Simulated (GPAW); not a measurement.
**Screening of a field by SbI3 monolayer**

How does SbI3 monolayer screen a perpendicular field?

Main program and level: GPAW 26.7.0; GPAW, PAW setups; layer in a repeated cell with vacuum, relaxation of atoms and in-plane cell, in the first sound run; inputs show where later runs differ.

Report form: the programs' logs are mostly left out.

### Step 1. The starting structure

The cell holds 8 atoms: 6 I and 2 Sb. Cell: a = 6.907 Å, b = 6.907 Å, c = 19.149 Å, α = 90.0°, β = 90.0°, γ = 120.0°. Vacuum lies along c.

Structure file:

```cif
data_structure
_symmetry_space_group_name_H-M 'P 1'
_symmetry_Int_Tables_number 1
_cell_length_a 6.9067
_cell_length_b 6.9067
_cell_length_c 19.1495
_cell_angle_alpha 90.000
_cell_angle_beta 90.000
_cell_angle_gamma 120.000
_cell_volume 791.11
loop_
_atom_site_label
_atom_site_type_symbol
_atom_site_fract_x
_atom_site_fract_y
_atom_site_fract_z
_atom_site_occupancy
I1 I 0.64000 0.00000 0.41777 1
I2 I 0.00000 0.64000 0.41777 1
I3 I 0.36000 0.36000 0.41777 1
Sb4 Sb 0.33333 0.66667 0.50000 1
Sb5 Sb 0.66667 0.33333 0.50000 1
I6 I 0.36000 0.00000 0.58223 1
I7 I 0.00000 0.36000 0.58223 1
I8 I 0.64000 0.64000 0.58223 1
```

### Step 2. Relaxing the atoms

The atoms are relaxed first, since the surface dipole, and with it the work function, follows the positions of the outer layers.

run.py reads:

```python
import json
import numpy as np
from ase import Atoms
from ase.filters import FrechetCellFilter
from ase.optimize import BFGS
from gpaw import GPAW, PW

slab = Atoms(
    ['I', 'I', 'I', 'Sb', 'Sb', 'I', 'I', 'I'],
    positions=[
        [4.42032, 0.00000, 8.00000],
        [-2.21016, 3.82811, 8.00000],
        [1.24321, 2.15331, 8.00000],
        [-0.00000, 3.98761, 9.57474],
        [3.45338, 1.99381, 9.57474],
        [2.48643, 0.00000, 11.14948],
        [-1.24321, 2.15331, 11.14948],
        [2.21016, 3.82811, 11.14948]],
    cell=[[6.90675, 0.0, 0.0], [-3.45337, 5.98142, 0.0], [0.0, 0.0, 19.1495]],
    pbc=[True, True, True])

slab.calc = GPAW(mode=PW(600), xc='PBE', kpts={'size': (6, 6, 1), 'gamma': True},
                 occupations={'name': 'fermi-dirac', 'width': 0.05}, nbands='160%',
                 convergence={'density': 1e-05}, maxiter=200,
                 symmetry={'tolerance': 1e-3}, txt='slab.txt')
result = {}
# The in-plane cell is free; stress needs a cell that repeats along all three vectors
path = []
opt = BFGS(FrechetCellFilter(slab, mask=[1, 1, 0, 0, 0, 1]), maxstep=0.2)
opt.attach(lambda: path.append((slab.get_potential_energy(), slab.positions.tolist(), slab.get_forces().tolist())))
result['relaxed'] = bool(opt.run(fmax=0.02, steps=45))
result['path'] = path
result['cell'] = slab.cell.tolist()
print('in-plane lattice', slab.cell.cellpar().round(4)[[0, 1, 5]])
energy = slab.get_potential_energy()
fermi = slab.calc.get_fermi_level()
v = slab.calc.get_electrostatic_potential().mean((0, 1)) - fermi
n = slab.calc.get_pseudo_density().mean((0, 1))
L = slab.cell[2, 2]
z = np.arange(len(v)) * L / len(v)
low, high = slab.positions[:, 2].min(), slab.positions[:, 2].max()
below, above = np.interp([low - 5.8, high + 5.8], z, v)
slopes = [np.interp(x, z, np.gradient(v, z)) for x in (low - 5.8, high + 5.8)]
eps = np.array([[slab.calc.get_eigenvalues(k, s) for k in range(len(slab.calc.get_ibz_k_points()))]
                for s in range(slab.calc.get_number_of_spins())]) - fermi
top, bottom = eps[eps < 0].max(), eps[eps > 0].min()
dipole = slab.get_dipole_moment()[2]
print(f'energy {energy:.4f} eV, Fermi level {fermi:.4f} eV, dipole {dipole:.5f} e A')
print(f'potential 5.8 A off the faces, from the Fermi level: lower {below:.4f} eV, upper {above:.4f} eV')
print(f'slope of the potential there: lower {slopes[0]:.5f}, upper {slopes[1]:.5f} eV/A')
print(f'nearest levels on the mesh: {top:.4f} and {bottom:.4f} eV')
print('magnetic moment', round(slab.get_magnetic_moment(), 3))
result.update(energy=energy, fermi=fermi, dipole=dipole, below=below, above=above, slopes=slopes, edges=[top, bottom],
              z=z.tolist(), v=v.tolist(), n=n.tolist(), positions=slab.positions.tolist(),
              forces=slab.get_forces(apply_constraint=False).tolist(), moments=slab.get_magnetic_moments().tolist())
json.dump(result, open('result.json', 'w'))
```

The run is started by

```sh
$ OMP_NUM_THREADS=1 OPENBLAS_NUM_THREADS=1 python run.py
```

It took 70 min on 1 thread of Arm Neoverse V2, shared host; peak memory 1.3 GiB.

This step gave:

- dipole along the normal: -1.83e-4 e·Å
- levels nearest the Fermi level on the mesh: -1.167, 1.075 eV from the Fermi level

The electrostatic potential energy of an electron (without an applied field's), less the Fermi level, planar mean by z:

z (Å), electrostatic potential energy of an electron (without an applied field's), less the Fermi level, planar mean (eV) and a bar from the least value:
```
      0.0        5.1 ##############################
      0.5        5.1 ##############################
      1.0        5.1 ##############################
      1.5        5.1 ##############################
      2.0        5.1 ##############################
      2.5        5.1 ##############################
      3.0        5.1 ##############################
      3.5        5.1 ##############################
      4.0        5.1 ##############################
      4.5        5.1 ##############################
      5.0        5.1 ##############################
      5.5        5.0 ##############################
      6.0        4.9 ##############################
      6.5        4.0 ############################
      7.0        0.7 ######################
      7.5       -8.6 #####
      8.0      -10.3 ##
      8.5       -2.0 #################
      9.0       -1.6 ##################
      9.5       -6.1 #########
     10.0       -3.0 ###############
     10.5       -0.9 ###################
     11.0       -7.5 #######
     11.5      -11.1 
     12.0       -1.5 ##################
     12.5        3.5 ###########################
     13.0        4.7 #############################
     13.5        5.0 ##############################
     14.0        5.1 ##############################
     14.5        5.1 ##############################
     15.0        5.1 ##############################
     15.5        5.1 ##############################
     16.0        5.1 ##############################
     16.5        5.1 ##############################
     17.0        5.1 ##############################
     17.5        5.1 ##############################
     18.0        5.1 ##############################
     18.5        5.1 ##############################
     19.0        5.1 ##############################
```

The pseudo valence density, planar mean oscillates, so the rows of the table below give means over windows of 1.11 Å about each position, cut where the curve ends. Its maxima inside the range that stand out by 2 % of the span (Å: e/Å³): 7.4: 0.225, 8.4: 0.253, 9.6: 0.636, 10.8: 0.253, 11.8: 0.225. Its minima: 7.7: 0.120, 8.9: 0.200, 10.3: 0.200, 11.5: 0.120.

Pseudo valence density, planar mean against z; means over each step:

| z (Å) | pseudo valence density, planar mean (e/Å³) |
| --- | --- |
| 3.88 | 3.4e-5 |
| 4.99 | 9.5e-4 |
| 6.10 | 0.0239 |
| 7.21 | 0.164 |
| 8.32 | 0.206 |
| 9.43 | 0.425 |
| 10.54 | 0.232 |
| 11.65 | 0.172 |
| 12.76 | 0.0512 |
| 13.87 | 0.00213 |
| 14.98 | 8.0e-5 |
| 16.09 | 3.0e-6 |

The relaxation lowered the energy of the cell by 4.73 eV (energies extrapolated to zero smearing; the optimiser's log prints free energies). The largest force left on a free atom is 0.0024 eV/Å.

### Step 3. Plane waves, PBE

With the geometry fixed, the planar mean of the potential gives the vacuum level on each side.

This step: GPAW, PAW setups; slab in vacuum (GPAW 26.7.0).

The cell differs from the one that the last finished run ended in (c 19.149 → 19.581 Å).

run.py reads:

```python
import json
import numpy as np
from ase import Atoms
from gpaw import GPAW, PW

slab = Atoms(
    ['I', 'I', 'I', 'Sb', 'Sb', 'I', 'I', 'I'],
    positions=[
        [4.95158, -0.00000, 8.00000],
        [-2.47579, 4.28820, 8.00000],
        [1.35459, 2.34622, 8.00000],
        [-0.00000, 4.42294, 9.79033],
        [3.83039, 2.21148, 9.79033],
        [2.70918, -0.00000, 11.58066],
        [-1.35459, 2.34622, 11.58066],
        [2.47579, 4.28820, 11.58066]],
    cell=[[7.66077, -0.0, 0.0], [-3.83038, 6.63442, 0.0], [0.0, 0.0, 19.5807]],
    pbc=[True, True, False])

slab.calc = GPAW(mode=PW(400), xc='PBE', kpts={'size': (6, 6, 1), 'gamma': True},
                 occupations={'name': 'fermi-dirac', 'width': 0.05}, nbands='160%',
                 convergence={'density': 1e-05}, maxiter=200,
                 poissonsolver={'dipolelayer': 'xy'},
                 symmetry={'tolerance': 1e-3}, txt='slab.txt')
result = {}
energy = slab.get_potential_energy()
fermi = slab.calc.get_fermi_level()
v = slab.calc.get_electrostatic_potential().mean((0, 1)) - fermi
n = slab.calc.get_pseudo_density().mean((0, 1))
L = slab.cell[2, 2]
z = np.arange(len(v)) * L / len(v)
low, high = slab.positions[:, 2].min(), slab.positions[:, 2].max()
below, above = np.interp([low - 5.8, high + 5.8], z, v)
slopes = [np.interp(x, z, np.gradient(v, z)) for x in (low - 5.8, high + 5.8)]
eps = np.array([[slab.calc.get_eigenvalues(k, s) for k in range(len(slab.calc.get_ibz_k_points()))]
                for s in range(slab.calc.get_number_of_spins())]) - fermi
top, bottom = eps[eps < 0].max(), eps[eps > 0].min()
dipole = slab.get_dipole_moment()[2]
print(f'energy {energy:.4f} eV, Fermi level {fermi:.4f} eV, dipole {dipole:.5f} e A')
print(f'potential 5.8 A off the faces, from the Fermi level: lower {below:.4f} eV, upper {above:.4f} eV')
print(f'slope of the potential there: lower {slopes[0]:.5f}, upper {slopes[1]:.5f} eV/A')
print(f'nearest levels on the mesh: {top:.4f} and {bottom:.4f} eV')
print('magnetic moment', round(slab.get_magnetic_moment(), 3))
result.update(energy=energy, fermi=fermi, dipole=dipole, below=below, above=above, slopes=slopes, edges=[top, bottom],
              z=z.tolist(), v=v.tolist(), n=n.tolist(), positions=slab.positions.tolist(),
              forces=slab.get_forces(apply_constraint=False).tolist(), moments=slab.get_magnetic_moments().tolist())
json.dump(result, open('result.json', 'w'))
```

It took 2.2 min on 1 thread; peak memory 0.51 GiB.

This step gave:

- dipole along the normal: -8.92e-4 e·Å
- levels nearest the Fermi level on the mesh: -1.174, 1.069 eV from the Fermi level
- upper work function: 5.094 eV
- lower work function: 5.089 eV
- upper ionisation energy: 6.268 eV

Table of electrostatic potential energy of an electron (without an applied field's), less the Fermi level, planar mean by z:

| z (Å) | electrostatic potential energy of an electron (without an applied field's), less the Fermi level, planar mean (eV) |
| --- | --- |
| 0.0 | 5.09 |
| 0.5 | 5.09 |
| 1.0 | 5.09 |
| 1.5 | 5.09 |
| 2.0 | 5.09 |
| 2.5 | 5.09 |
| 3.0 | 5.09 |
| 3.5 | 5.09 |
| 4.0 | 5.09 |
| 4.5 | 5.09 |
| 5.0 | 5.08 |
| 5.5 | 5.06 |
| 6.0 | 4.96 |
| 6.5 | 4.53 |
| 7.0 | 2.66 |
| 7.5 | -4.01 |
| 8.0 | -12.0 |
| 8.5 | -4.99 |
| 9.0 | -0.739 |
| 9.5 | -4.43 |
| 10.0 | -5.22 |
| 10.5 | -0.890 |
| 11.0 | -3.65 |
| 11.5 | -11.8 |
| 12.0 | -5.70 |
| 12.5 | 2.03 |
| 13.0 | 4.38 |
| 13.5 | 4.93 |
| 14.0 | 5.06 |
| 14.5 | 5.09 |
| 15.0 | 5.09 |
| 15.5 | 5.09 |
| 16.0 | 5.09 |
| 16.5 | 5.09 |
| 17.0 | 5.09 |
| 17.5 | 5.09 |
| 18.0 | 5.09 |
| 18.5 | 5.09 |
| 19.0 | 5.09 |

Table of pseudo valence density, planar mean by z:

z (Å), pseudo valence density, planar mean (e/Å³) and a bar from the least value:
```
     0.00      0.000 
     0.61      0.000 
     1.02      0.000 
     1.63      0.000 
     2.04      0.000 
     2.65      0.000 
     3.06      0.000 
     3.67      0.000 
     4.28      0.000 
     4.69      0.000 
     5.30      0.001 
     5.71      0.003 
     6.32      0.016 #
     6.73      0.051 ###
     7.34      0.203 ############
     7.95      0.112 #######
     8.36      0.232 ##############
     8.97      0.200 ############
     9.38      0.308 ##################
     9.99      0.511 ##############################
    10.40      0.210 ############
    11.01      0.255 ###############
    11.42      0.149 #########
    12.03      0.227 #############
    12.65      0.088 #####
    13.05      0.029 ##
    13.67      0.005 
    14.07      0.001 
    14.69      0.000 
    15.09      0.000 
    15.71      0.000 
    16.32      0.000 
    16.73      0.000 
    17.34      0.000 
    17.75      0.000 
    18.36      0.000 
    18.76      0.000 
    19.38      0.000
```

The layer is gapped, so the Fermi level lies somewhere inside the gap, set by smearing and numerics, and these work functions are no property of the material; the band edges below the vacuum level are. The potential is flat to 6.8e-5 eV/Å where it is read, so the vacuum is wide enough.

### Step 4. In a field

A uniform field along the normal polarises the slab; the atoms stay fixed, so this is the electronic response alone.

Changes to run.py since step 3:

```diff
@@ -4,2 +4,3 @@
 from gpaw import GPAW, PW
+from gpaw.external import ConstantElectricField
 
@@ -23,2 +24,3 @@
                  poissonsolver={'dipolelayer': 'xy'},
+                 external=ConstantElectricField(-0.2, [0, 0, 1]),
                  symmetry={'tolerance': 1e-3}, txt='slab.txt')
```

Run time: 5.9 min. Hardware: 1 thread; peak memory 0.82 GiB.

This step gave:

```yaml
dipole_along_the_normal: -0.3170 e·Å
levels_nearest_the_fermi_level_on_the_mesh: -1.212, 1.030 eV from the Fermi level
potential_below_the_slab_the_applied_field_s_own_ramp_left_out: 4.491 eV from the Fermi level
potential_above_the_slab_the_applied_field_s_own_ramp_left_out: 5.620 eV from the Fermi level
```

Electrostatic potential energy of an electron (without an applied field's), less the Fermi level, planar mean against z:

z (Å), electrostatic potential energy of an electron (without an applied field's), less the Fermi level, planar mean (eV) and a bar from the least value:
```
        0        5.1 #############################
        1        4.5 ############################
        2        4.5 ############################
        3        4.5 ############################
        4        4.5 ############################
        5        4.5 ############################
        6        4.4 ############################
        7        2.1 ########################
        8      -12.4 
        9       -0.9 ###################
       10       -5.2 ############
       11       -3.5 ###############
       12       -5.3 ############
       13        4.9 #############################
       14        5.6 ##############################
       15        5.6 ##############################
       16        5.6 ##############################
       17        5.6 ##############################
       18        5.6 ##############################
       19        5.6 ##############################
```

Force by atom:

| atom | x (eV/Å) | y (eV/Å) | z (eV/Å) | size |
| --- | --- | --- | --- | --- |
| I1 | -0.019 | 0.000 | 0.030 | 0.035 |
| I2 | 0.010 | -0.017 | 0.030 | 0.035 |
| I3 | 0.010 | 0.017 | 0.030 | 0.035 |
| Sb4 | 0.000 | 0.000 | -0.102 | 0.102 |
| Sb5 | 0.000 | 0.000 | -0.102 | 0.102 |
| I6 | -0.027 | 0.000 | 0.038 | 0.047 |
| I7 | 0.013 | -0.023 | 0.038 | 0.047 |
| I8 | 0.013 | 0.023 | 0.038 | 0.047 |

The dipole is now -0.317 e Å, against -8.9e-4 in the run without a field.

### Step 5. Field on

Changes to run.py since step 4:

```diff
@@ -24,3 +24,3 @@
                  poissonsolver={'dipolelayer': 'xy'},
-                 external=ConstantElectricField(-0.2, [0, 0, 1]),
+                 external=ConstantElectricField(-0.1, [0, 0, 1]),
                  symmetry={'tolerance': 1e-3}, txt='slab.txt')
```

Run time: 5.8 min. Hardware: 1 thread; peak memory 0.82 GiB.

This step gave:

```yaml
dipole_along_the_normal: -0.1585 e·Å
levels_nearest_the_fermi_level_on_the_mesh: -1.203, 1.040 eV from the Fermi level
potential_below_the_slab_the_applied_field_s_own_ramp_left_out: 4.781 eV from the Fermi level
potential_above_the_slab_the_applied_field_s_own_ramp_left_out: 5.345 eV from the Fermi level
```

Electrostatic potential energy of an electron (without an applied field's), less the Fermi level, planar mean against z:

z (Å), electrostatic potential energy of an electron (without an applied field's), less the Fermi level, planar mean (eV) and a bar from the least value:
```
      0.0        5.1 ##############################
      0.5        4.8 #############################
      1.0        4.8 #############################
      1.5        4.8 #############################
      2.0        4.8 #############################
      2.5        4.8 #############################
      3.0        4.8 #############################
      3.5        4.8 #############################
      4.0        4.8 #############################
      4.5        4.8 #############################
      5.0        4.8 #############################
      5.5        4.8 #############################
      6.0        4.7 #############################
      6.5        4.2 ############################
      7.0        2.4 #########################
      7.5       -4.2 ##############
      8.0      -12.2 
      8.5       -5.1 ############
      9.0       -0.8 ###################
      9.5       -4.5 #############
     10.0       -5.2 ############
     10.5       -0.9 ###################
     11.0       -3.6 ###############
     11.5      -11.7 #
     12.0       -5.5 ###########
     12.5        2.2 #########################
     13.0        4.6 #############################
     13.5        5.2 ##############################
     14.0        5.3 ##############################
     14.5        5.3 ##############################
     15.0        5.3 ##############################
     15.5        5.3 ##############################
     16.0        5.3 ##############################
     16.5        5.3 ##############################
     17.0        5.3 ##############################
     17.5        5.3 ##############################
     18.0        5.3 ##############################
     18.5        5.3 ##############################
     19.0        5.3 ##############################
```

Force by atom:

| atom | x (eV/Å) | y (eV/Å) | z (eV/Å) | size |
| --- | --- | --- | --- | --- |
| I1 | -0.0078 | 0.0001 | 0.0142 | 0.0162 |
| I2 | 0.0038 | -0.0069 | 0.0142 | 0.0162 |
| I3 | 0.0040 | 0.0067 | 0.0142 | 0.0162 |
| Sb4 | 0.0000 | 0.0000 | -0.0515 | 0.0515 |
| Sb5 | -0.0001 | 0.0000 | -0.0515 | 0.0515 |
| I6 | -0.0151 | 0.0001 | 0.0199 | 0.0249 |
| I7 | 0.0074 | -0.0131 | 0.0199 | 0.0250 |
| I8 | 0.0076 | 0.0130 | 0.0199 | 0.0250 |

The dipole is now -0.158 e Å, against -8.9e-4 in the run without a field.

### Step 6. Field on

Changes to run.py since step 5:

```diff
@@ -24,3 +24,3 @@
                  poissonsolver={'dipolelayer': 'xy'},
-                 external=ConstantElectricField(-0.1, [0, 0, 1]),
+                 external=ConstantElectricField(-0.05, [0, 0, 1]),
                  symmetry={'tolerance': 1e-3}, txt='slab.txt')
```

Wall time 5.8 min (1 thread); peak memory 0.82 GiB.

Table of electrostatic potential energy of an electron (without an applied field's), less the Fermi level, planar mean by z:

z (Å), electrostatic potential energy of an electron (without an applied field's), less the Fermi level, planar mean (eV) and a bar from the least value:
```
        0        5.1 ##############################
        1        5.0 ##############################
        2        5.0 ##############################
        3        5.0 ##############################
        4        5.0 ##############################
        5        5.0 ##############################
        6        4.8 #############################
        7        2.5 #########################
        8      -12.1 
        9       -0.8 ####################
       10       -5.2 ############
       11       -3.6 ###############
       12       -5.6 ###########
       13        4.5 #############################
       14        5.2 ##############################
       15        5.2 ##############################
       16        5.2 ##############################
       17        5.2 ##############################
       18        5.2 ##############################
       19        5.2 ##############################
```

(Continued in part 2 of 2.)

[Logs are printed without paths, hosts, clocks, repeated set-up lines and the standing remarks that a program may print on its own settings, such as how far it seeks lower states.]

[Hosts, paths, dates, database ids (printed as entryN), source tags and the programs' standing remarks are cut or masked in the printed files.]
